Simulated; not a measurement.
# ZnBr2 (model cell, started as fluorite): relaxing the cell for a phonon run

Wanted: the relaxed cell of ZnBr2 (model cell, started as fluorite).

Main program and level: unnamed code; DFT PBE, scalar-relativistic, plane waves, PAW.

Report form: the programs' logs are mostly left out.

The structure was built from a prototype and need not be the compound's stable phase.

## (1) The starting structure

Symmetry: Fm-3m, No. 225, cubic system. Conventional cell: a = 6.422 Å, b = 6.422 Å, c = 6.422 Å, α = 90.00°, β = 90.00°, γ = 90.00°. Nearest to Zn lie 8 Br at 2.78 Å. Nearest to Br lie 4 Zn at 2.78 Å. Farther neighbours and most contacts between anions are not listed.

## (2) A coarse first look

A quick single point on a coarse mesh tells whether the cell has a gap and how far it is from rest, which sets the k mesh and smearing that follow.

Input file input.yaml:

```yaml
crystal:
  lattice:
    - [0.0, 3.21122, 3.21122]
    - [3.21122, 0.0, 3.21122]
    - [3.21122, 3.21122, 0.0]
  atoms:
    - { symbol: Zn, position: [0.0, 0.0, 0.0] }
    - { symbol: Br, position: [0.25, 0.25, 0.25] }
    - { symbol: Br, position: [0.75, 0.75, 0.75] }
kpoints:
  mp_grid: { grid: [6, 6, 6] }
hamiltonian:
  xc: pbe
scf:
  occupations: { method: gaussian, width: 0.1 }
output:
  forces: true
  stress: true
  eigenvalues: true
```

Launch:

```
$ dft run input.yaml --threads 4 --pin off --max-ram 7168MiB --backend cpu --events-out ev --progress --plain --runs-dir out
```

Wall time 0.44 s (4 threads of Arm Neoverse V2, shared host); peak memory 0.32 GiB; 1.4 s of CPU time.

Numbers from this step:

- pressure: 9.169 GPa
- volume per atom: 22.08 Å³
- gap on the k-mesh: 0 eV

The coarse mesh shows no gap and a pressure of 9.2 GPa.

## (3) Coarse relaxation

A rough relaxation comes first, because large forces or stress need no tight tolerances yet.

input.yaml, as its differences from that of step 2:

```diff
@@ -19 +19,6 @@
   eigenvalues: true
+relax:
+  adjacent_minimum: "off"
+  f_tol: 0.05
+  max_steps: 80
+  cell: { stress_tol: 0.5 }
```

Wall time 1.4 s (4 threads); peak memory 0.34 GiB.

Step by step:

```tsv
step	energy less that of the first step (eV)	largest force component (eV/Å)	pressure (GPa)	volume (Å³)
1	0.0000	0.0000	9.17	66.23
2	-0.2681	0.0000	0.48	76.39
3*	-0.2703	0.0000	0.47	76.39
```

Relaxation steps marked * repeat the geometry before them on a plane-wave basis chosen anew for their cell, so energy and pressure can jump there.

Forces are held to the 48 operations that the run works with; a distortion that breaks them can't arise in this run.

```tsv
conventional cell, symmetrised	before	after	change
a (Å)	6.422	6.736	+4.9 %
b (Å)	6.422	6.736	+4.9 %
c (Å)	6.422	6.736	+4.9 %
volume (Å³/atom)	22.08	25.46	+15.3 %
```

The relaxed structure:

```xyz
3
Lattice="0.0000 3.3678 3.3678 3.3678 0.0000 3.3678 3.3678 3.3678 0.0000" Properties=species:S:1:pos:R:3 pbc="T T T"
Zn    0.0000    0.0000    0.0000
Br    1.6839    1.6839    1.6839
Br    5.0517    5.0517    5.0517
```

This step gave:

```yaml
pressure: 0.4701 GPa
volume_per_atom: 25.46 Å³
```

In this step the volume went from 22.08 to 25.46 Å³/atom.

## (4) Bringing the structure to rest

The cell and atoms are relaxed, since residual forces and stress would shift the frequencies.

input.yaml, the sections that differ from step 3:

```yaml
crystal:
  lattice:
    - [0.0, 3.367766975, 3.367766975]
    - [3.367766975, 0.0, 3.367766975]
    - [3.367766975, 3.367766975, 0.0]
  atoms:
    - { symbol: Zn, position: [0.0, 0.0, 0.0] }
    - { symbol: Br, position: [0.25, 0.25, 0.25] }
    - { symbol: Br, position: [0.75, 0.75, 0.75] }
kpoints:
  mp_grid: { grid: [10, 10, 10] }
relax:
  adjacent_minimum: "off"
  f_tol: 0.005
  max_steps: 80
  cell: { stress_tol: 0.05 }
# hamiltonian, scf, output: as in step 3
```

Elapsed: 3.6 s, on 4 threads; peak memory 0.39 GiB; 13 s of CPU time.

The steps of the relaxation:

```tsv
step	energy less that of the first step (eV)	largest force component (eV/Å)	pressure (GPa)	volume (Å³)
1	0.0000	0.0000	0.45	76.39
2	-0.0009	0.0000	-0.03	77.28
3*	-0.0011	0.0000	-0.03	77.28
```

Relaxation steps marked * repeat the geometry before them on a plane-wave basis chosen anew for their cell, so energy and pressure can jump there.

Forces are held to the 48 operations that the run works with; a distortion that breaks them can't arise in this run.

```tsv
conventional cell, symmetrised	before	after	change
a (Å)	6.736	6.761	+0.4 %
b (Å)	6.736	6.761	+0.4 %
c (Å)	6.736	6.761	+0.4 %
volume (Å³/atom)	25.46	25.76	+1.2 %
```

The relaxed structure:

```cif
data_structure
_symmetry_space_group_name_H-M 'P 1'
_symmetry_Int_Tables_number 1
_cell_length_a 4.7810
_cell_length_b 4.7810
_cell_length_c 4.7810
_cell_angle_alpha 60.000
_cell_angle_beta 60.000
_cell_angle_gamma 60.000
_cell_volume 77.28
loop_
_atom_site_label
_atom_site_type_symbol
_atom_site_fract_x
_atom_site_fract_y
_atom_site_fract_z
_atom_site_occupancy
Zn1 Zn 0.00000 0.00000 0.00000 1
Br2 Br 0.25000 0.25000 0.25000 1
Br3 Br 0.75000 0.75000 0.75000 1
```

This step gave:

* pressure: -0.03045 GPa
* volume per atom: 25.76 Å³

In this step the volume went from 25.46 to 25.76 Å³/atom.

## (5) Tight relaxation

Phonons need a cell at rest on their own settings, so the relaxation is repeated with tight tolerances on forces and stress, using the mesh and the filling of the phonon run that follows.

Input file input.yaml:

```yaml
crystal:
  lattice:
    - [0.0, 3.3806810871, 3.3806810871]
    - [3.3806810871, 0.0, 3.3806810871]
    - [3.3806810871, 3.3806810871, 0.0]
  atoms:
    - { symbol: Zn, position: [0.0, 0.0, 0.0] }
    - { symbol: Br, position: [0.25, 0.25, 0.25] }
    - { symbol: Br, position: [0.75, 0.75, 0.75] }
kpoints:
  mp_grid: { grid: [12, 12, 12] }
hamiltonian:
  xc: pbe
scf:
  occupations: { method: methfessel_paxton, width: 0.15 }
output:
  forces: true
  stress: true
  eigenvalues: true
relax:
  adjacent_minimum: "off"
  f_tol: 0.001
  max_steps: 60
  cell: { stress_tol: 0.01 }
```

Elapsed: 5.1 s, on 4 threads; peak memory 0.42 GiB; 19 s of CPU time.

Little changed from the start: no atom moved by 0.005 Å and no cell edge by 0.1 %.

This step gave:

```
pressure        : 0.001905 GPa
volume per atom : 25.73 Å³
```

The forces vanish by symmetry and the pressure is 0.002 GPa, within the tolerances set. The cell now holds 25.73 Å³/atom.

## (6) Summary of results

| Item | Value |
| --- | --- |
| space group after relaxation (within 0.01 Å) | Fm-3m |
| lattice constant a | 6.759 Å |
| lattice constant b | 6.759 Å |
| lattice constant c | 6.759 Å |
| volume per atom | 25.7 Å³ |

What this shows: The forces vanish by symmetry and the pressure is 0.002 GPa, within the tolerances set. The cell now holds 25.73 Å³/atom. The relaxation keeps the symmetry of its start, so it says nothing on stability against lower symmetry. The starting cell was built on a prototype and not taken from a measurement, so the phase need not exist.

[Logs are printed without paths, hosts, clocks, repeated set-up lines and the standing remarks that a program may print on its own settings, such as how far it seeks lower states.]

[Hosts, paths, dates, database ids (printed as entryN), source tags and the programs' standing remarks are cut or masked in the printed files.]
